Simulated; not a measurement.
# Calculated records

IrCl3 monolayer in a perpendicular field. The cell holds 8 atoms: 6 Cl and 2 Ir. Cell: a = 6.065 Å, b = 6.065 Å, c = 20.598 Å, α = 90.0°, β = 90.0°, γ = 120.0°. Vacuum lies along c. The calculation used plane-wave DFT, PBE-D3(BJ), built-in PAW (and 1 further level or step), with cutoff 420 eV, 12×12×1 k-mesh, smearing width 0.02585 eV, 1 layers, stack IrCl3 monolayer in one of its runs. The gap without field is 2.07 eV. The ionisation energy, upper face is 6.14 eV, the electron affinity, upper face is 4.07 eV and the equivalent conductor thickness, atoms held is 4.05 Å. It took 4 runs, 2.2 min in all on 2 threads of Intel Xeon Platinum 8559C (Emerald Rapids), shared host (the runs of this entry). The induced dipole equals that of a perfect conductor 4.05 Å thick, while the outer atoms lie 2.60 Å apart; an out-of-plane ε follows only once a thickness t is chosen, by 1 − 1/ε = 4.05 Å / t. The gap stays within 0.01 eV of 2.07 eV over the fields run, up to 0.1 V/Å in size. The program's warnings: xc potential rough in thin density. Semilocal functionals give gaps that are too small, and excitons are not included. Spin-orbit coupling is left out, which matters for the bands of elements this heavy.

[Hosts, paths, dates, database ids (printed as entryN), source tags and the programs' standing remarks are cut or masked in the printed files.]

[Maps of the electrostatic potential energy from the program leave out the sawtooth potential of an applied field or a dipole correction, so their vacuum need not be flat; planar profiles and work functions include it.]
